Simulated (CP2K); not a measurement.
# Near-edge X-ray absorption of formamide by TDDFT, part 3 of 3

Aim: the absorption lines of gas-phase formamide (C K and O K edges), atom by atom, and how they depend on functional, basis and the core-level correction.

CP2K 2026.2; core excitations of formamide by linear-response TDDFT with core-valence separation.

So far. Step 8 (Another functional, O K edge): For O3 the rule picks another line of the list in the two runs, so no shift is given. Step 9 (Another basis, C K edge): Against PBEh(45%) in aug-cc-pVTZ, the leading line moves by +0.16 eV, to 282.94 eV. The next line of C2 over the strength cut lies 4.03 eV higher, against 3.62.

## Step 10: Another basis, O K edge

Level of this step: core excitations by linear-response TDDFT with core-valence separation, all-electron GAPW, PBEh(45%) (CP2K).

Changed: basis from aug-cc-pVTZ to pc-2.

File run.inp:

```
&GLOBAL
  PROJECT mol
  RUN_TYPE ENERGY
  PRINT_LEVEL LOW
  PREFERRED_DIAG_LIBRARY SCALAPACK
&END GLOBAL
&FORCE_EVAL
  &DFT
    BASIS_SET_FILE_NAME EMSL_BASIS_SETS
    POTENTIAL_FILE_NAME POTENTIAL
    AUTO_BASIS RI_XAS MEDIUM
    CHARGE 0
    &MGRID
      CUTOFF 300
      REL_CUTOFF 50
      NGRIDS 5
    &END MGRID
    &QS
      METHOD GAPW
    &END QS
    &POISSON
      PERIODIC NONE
      PSOLVER WAVELET
    &END POISSON
    &SCF
      SCF_GUESS ATOMIC
      EPS_SCF 1.0E-07
      MAX_SCF 60
    &END SCF
    &XC
      &XC_FUNCTIONAL
        &HYB_GGA_XC_PBEH
          _BETA 0.45
        &END HYB_GGA_XC_PBEH
      &END XC_FUNCTIONAL
      &HF
        FRACTION 0.45
        &MEMORY
          MAX_MEMORY 3000
        &END MEMORY
      &END HF
    &END XC
    &XAS_TDP
      &DONOR_STATES
        DEFINE_EXCITED BY_INDEX
        ATOM_LIST 3
        STATE_TYPES 1s
        N_SEARCH 3
        LOCALIZE
      &END DONOR_STATES
      TAMM_DANCOFF T
      N_EXCITED 30
      GRID O 150 200
      &KERNEL
        RI_REGION 3
        &XC_FUNCTIONAL
          &HYB_GGA_XC_PBEH
            _BETA 0.45
          &END HYB_GGA_XC_PBEH
        &END XC_FUNCTIONAL
        &EXACT_EXCHANGE
          FRACTION 0.45
        &END EXACT_EXCHANGE
      &END KERNEL
    &END XAS_TDP
    &LOCALIZE
    &END LOCALIZE
  &END DFT
  &SUBSYS
    &CELL
      ABC 11 11 11
      PERIODIC NONE
    &END CELL
    &TOPOLOGY
      &CENTER_COORDINATES
      &END CENTER_COORDINATES
    &END TOPOLOGY
    &COORD
      N    -0.690792   -0.059231    0.083151
      C     0.660126    0.057792   -0.071251
      O     1.443519   -0.887192   -0.101784
      H    -1.104081   -0.983080    0.166360
      H    -1.294751    0.753936    0.090740
      H     0.985980    1.117775   -0.167216
    &END COORD
    &KIND N
      BASIS_SET pc-2
      POTENTIAL ALL
    &END KIND
    &KIND C
      BASIS_SET pc-2
      POTENTIAL ALL
    &END KIND
    &KIND O
      BASIS_SET pc-2
      POTENTIAL ALL
    &END KIND
    &KIND H
      BASIS_SET pc-2
      POTENTIAL ALL
    &END KIND
  &END SUBSYS
&END FORCE_EVAL
```

Launch:

```bash
OMP_NUM_THREADS=2 cp2k.psmp -i run.inp -o run.out
```

Numbers of over 12 decimals in the logs are rounded to 6 here.

The log of the run:

```text
 [... SCF ...]
 Total energy:                                              -169.780915
 [...]
  # Start of calculations for donor state of type 1s for atom   3 of kind O
    The following localized MO(s) have been associated with the donor state(s)
    based on the overlap with the components of a minimal STO basis:
                                             Spin   MO index     overlap(sum)
                                                1          1          0.99916
    The next best overlap for spin 1 is 0.00000 for MO with index    1
    Mulliken population analysis retricted to the associated MO(s) yields:
                                                  Spin  MO index     charge
                                                     1         1      1.000
    Calculations done:
    First singlet XAS excitation energy (eV):                526.759884
  !===========================================================================!
  !     End of TDDFPT driven X-rays absorption spectroscopy calculations      !
  !===========================================================================!
 ENERGY| Total FORCE_EVAL ( QS ) energy [hartree]           -169.780915
```

Elapsed: 33 s, on 2 threads of Arm Neoverse V1, shared host; peak memory 1.2 GiB.

Against PBEh(45%) in aug-cc-pVTZ, the leading line moves by -0.20 eV, to 526.76 eV. The next line of O3 over the strength cut lies 3.79 eV higher, against 3.23.

```csv
atom,energy (eV),states,"strength, one atom"
O3 (bonded to C),526.76,1,0.0403
,530.55,1,0.0043
,532.25,1,0.0015
,532.72,1,0.0084
```

## Step 11: Another basis, C K edge

Changed: basis from aug-cc-pVTZ to pc-1.

File run.inp:

```
&GLOBAL
  PROJECT mol
  RUN_TYPE ENERGY
  PRINT_LEVEL LOW
  PREFERRED_DIAG_LIBRARY SCALAPACK
&END GLOBAL
&FORCE_EVAL
  &DFT
    BASIS_SET_FILE_NAME EMSL_BASIS_SETS
    POTENTIAL_FILE_NAME POTENTIAL
    AUTO_BASIS RI_XAS MEDIUM
    CHARGE 0
    &MGRID
      CUTOFF 300
      REL_CUTOFF 50
      NGRIDS 5
    &END MGRID
    &QS
      METHOD GAPW
    &END QS
    &POISSON
      PERIODIC NONE
      PSOLVER WAVELET
    &END POISSON
    &SCF
      SCF_GUESS ATOMIC
      EPS_SCF 1.0E-07
      MAX_SCF 60
    &END SCF
    &XC
      &XC_FUNCTIONAL
        &HYB_GGA_XC_PBEH
          _BETA 0.45
        &END HYB_GGA_XC_PBEH
      &END XC_FUNCTIONAL
      &HF
        FRACTION 0.45
        &MEMORY
          MAX_MEMORY 3000
        &END MEMORY
      &END HF
    &END XC
    &XAS_TDP
      &DONOR_STATES
        DEFINE_EXCITED BY_INDEX
        ATOM_LIST 2
        STATE_TYPES 1s
        N_SEARCH 3
        LOCALIZE
      &END DONOR_STATES
      TAMM_DANCOFF T
      N_EXCITED 30
      GRID C 150 200
      &KERNEL
        RI_REGION 3
        &XC_FUNCTIONAL
          &HYB_GGA_XC_PBEH
            _BETA 0.45
          &END HYB_GGA_XC_PBEH
        &END XC_FUNCTIONAL
        &EXACT_EXCHANGE
          FRACTION 0.45
        &END EXACT_EXCHANGE
      &END KERNEL
    &END XAS_TDP
    &LOCALIZE
    &END LOCALIZE
  &END DFT
  &SUBSYS
    &CELL
      ABC 11 11 11
      PERIODIC NONE
    &END CELL
    &TOPOLOGY
      &CENTER_COORDINATES
      &END CENTER_COORDINATES
    &END TOPOLOGY
    &COORD
      N    -0.690792   -0.059231    0.083151
      C     0.660126    0.057792   -0.071251
      O     1.443519   -0.887192   -0.101784
      H    -1.104081   -0.983080    0.166360
      H    -1.294751    0.753936    0.090740
      H     0.985980    1.117775   -0.167216
    &END COORD
    &KIND N
      BASIS_SET pc-1
      POTENTIAL ALL
    &END KIND
    &KIND C
      BASIS_SET pc-1
      POTENTIAL ALL
    &END KIND
    &KIND O
      BASIS_SET pc-1
      POTENTIAL ALL
    &END KIND
    &KIND H
      BASIS_SET pc-1
      POTENTIAL ALL
    &END KIND
  &END SUBSYS
&END FORCE_EVAL
```

The log of the run:

```text
 [... SCF ...]
 Total energy:                                              -169.674760
 [...]
  # Start of calculations for donor state of type 1s for atom   2 of kind C
    The following localized MO(s) have been associated with the donor state(s)
    based on the overlap with the components of a minimal STO basis:
                                             Spin   MO index     overlap(sum)
                                                1          3          0.99984
    The next best overlap for spin 1 is 0.00000 for MO with index    1
    Mulliken population analysis retricted to the associated MO(s) yields:
                                                  Spin  MO index     charge
                                                     1         3      1.001
    Calculations done:
    First singlet XAS excitation energy (eV):                282.960369
  !===========================================================================!
  !     End of TDDFPT driven X-rays absorption spectroscopy calculations      !
  !===========================================================================!
 ENERGY| Total FORCE_EVAL ( QS ) energy [hartree]           -169.674760
```

The job ended after 21 s (2 threads; peak memory 0.99 GiB; 33 s of CPU time).

Against PBEh(45%) in aug-cc-pVTZ, the leading line moves by +0.18 eV, to 282.96 eV; the strength of C2's goes from 0.0755 to 0.0794. The next line of C2 over the strength cut lies 4.11 eV higher, against 3.62.

| atom | energy (eV) | states | strength, one atom |
| --- | --- | --- | --- |
| C2 (bonded to N, O and H) | 282.96 | 1 | 0.0794 |
|  | 287.07 | 1 | 0.0263 |
|  | 288.17 | 1 | 0.0039 |
|  | 291.39 | 1 | 0.0059 |

## Step 12: The C K edge level by level

```
           level  exact exchange (%)  C2 (eV)
            PBE0                  25   277.83
       PBEh(45%)                  45   282.78
PBEh(45%) + GW2X                  45   288.54
```

Leading lines.

## Step 13: The O K edge level by level

```csv
level,exact exchange (%),O3 (eV)
PBE,0,509.11*
PBEh(45%),45,526.96
PBEh(45%) + GW2X,45,530.01
```

Leading lines; a star marks one with a weaker line over the strength cut below it.

## Step 14: What came out

| Item | Value |
| --- | --- |
| C 1s ionisation energy, PBEh(45%) + GW2X | C2 294.58 eV |
| O 1s ionisation energy, PBEh(45%) + GW2X | O3 535.06 eV |
| C K edge, leading lines, PBEh(45%) + GW2X | C2 288.54 eV |
| O K edge, leading lines, PBEh(45%) + GW2X | O3 530.01 eV |

What this shows: At the C K edge the leading line of C2 moves from 277.8 eV (PBE0) to 282.8 eV (PBEh(45%)); with GW2X it lies at 288.5 eV (PBEh(45%)). Lines are vertical, at one geometry, with no vibrational structure. GW2X ionisation energies and lines can be off by 1 to 2 eV either way, and a good line position may hide errors that cancel. These values hold no scalar relativity, about 0.1 eV for C 1s. Rydberg lines, and the discretised continuum above threshold, depend on the basis and the box.

[Banner, clock and machine lines of the logs are left out without a mark of their own.]

[Logs are printed without paths, hosts, clocks, repeated set-up lines and the standing remarks that a program may print on its own settings, such as how far it seeks lower states.]

[Hosts, paths, dates, database ids (printed as entryN), source tags and the programs' standing remarks are cut or masked in the printed files.]
